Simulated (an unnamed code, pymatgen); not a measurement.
# Powder indexing, worked

A single-phase powder gives the lines below with Cu Kα (mean) X-rays, λ = 1.54184 Å. Its formula is EuSn2Pb2.

Simulated with pymatgen: kinematic powder X-ray diffraction, neutral independent atoms without anomalous dispersion, Lorentz-polarisation factor of an unpolarised beam without monochromator; isotropic B of 0.4 Å² (Pb), 0.33 Å² (Eu) and 0.35 Å² (Sn). The library's third form-factor coefficient of Sn was corrected from 2.118 to 2.78. Listed are the 25 strongest lines between 10° and 80°.

```csv
2θ (°),d (Å),I
12.189,7.2612,13.2
24.519,3.6306,13.9
26.518,3.3613,14.6
29.716,3.0064,100.0
36.426,2.4665,21.2
36.787,2.4431,25.9
37.146,2.4204,7.2
38.549,2.3355,38.2
46.219,1.9642,10.5
46.517,1.9523,8.8
47.400,1.9180,5.8
47.983,1.8960,4.2
50.261,1.8153,4.9
54.077,1.6959,12.9
54.607,1.6807,9.2
55.656,1.6514,12.7
61.707,1.5032,4.4
63.164,1.4720,3.5
64.364,1.4474,21.2
65.079,1.4333,8.8
68.591,1.3682,8.0
68.822,1.3642,4.5
70.887,1.3294,11.9
75.386,1.2608,4.2
78.261,1.2216,5.2
```

**Task.** Index the lines, give the cell and say what the absences tell of the space group.

The lines index on tetragonal axes, where 1/d² = (h² + k²)/a² + l²/c². Least squares over the listed lines gives 1/a² = 0.045834 and 1/c² = 0.004742 Å⁻².

```
2θ (°)  1/d² obs  hkl  1/d² calc
12.189   0.01897  002    0.01897
24.519   0.07587  004    0.07587
26.518   0.08851  103    0.08851
29.716   0.11064  112    0.11063
36.426   0.16437  105    0.16437
36.787   0.16753  114    0.16753
37.146   0.17070  006    0.17070
38.549   0.18334  200    0.18334
46.219   0.25920  204    0.25920
46.517   0.26237  116    0.26237
47.400   0.27184  213    0.27185
47.983   0.27818  107    0.27817
50.261   0.30346  008    0.30346
54.077   0.34771  215    0.34771
54.607   0.35403  206    0.35403
55.656   0.36667  220    0.36667
61.707   0.44254  224    0.44254
63.164   0.46151  217    0.46151
```

(The table shows the first 18 lines; the rest index alike.) Cell: a = 4.6710 Å, c = 14.5223 Å; volume 316.8 Å³.

All indices obey h+k+l=2n, so the lattice is body-centred (I). The space group sets no further condition on zones or rows. Absences alone leave I4, I-4, I4/m, I422, I4mm, I-4m2, I-42m and I4/mmm; intensities must choose among them.

In the model, 2 formula units of EuSn2Pb2 fill the cell, 31.7 Å³ a site, density 8.43 g/cm³.

Structure used (EuSn₂Pb₂, I4/mmm (no. 139)):

| site | atom | x | y | z |
| --- | --- | --- | --- | --- |
| 4d | Pb | 1/2 | 0 | 1/4 |
| 2a | Eu | 0 | 0 | 0 |
| 4e | Sn | 1/2 | 1/2 | 0.0967 |

A made-up structure: cell and coordinates come from a PBEsol relaxation of a made-up starting structure.

What the underlying runs cost (EuSn2Pb2), all on 4 threads of Intel Xeon Platinum 8488C (Sapphire Rapids), shared host:

| program | run | level | atoms | k-mesh | cutoff | wall time |
| --- | --- | --- | --- | --- | --- | --- |
| pymatgen | X-ray powder pattern | – | – | – | – | 1.2 s |
| unnamed code | cell relaxation | PBEsol, spin-polarised | 5 | 8×8×8 | 420 eV | 2.1 min |

[Logs are printed without paths, hosts, clocks, repeated set-up lines and the standing remarks that a program may print on its own settings, such as how far it seeks lower states.]

[A formula made up here can match a known compound.]
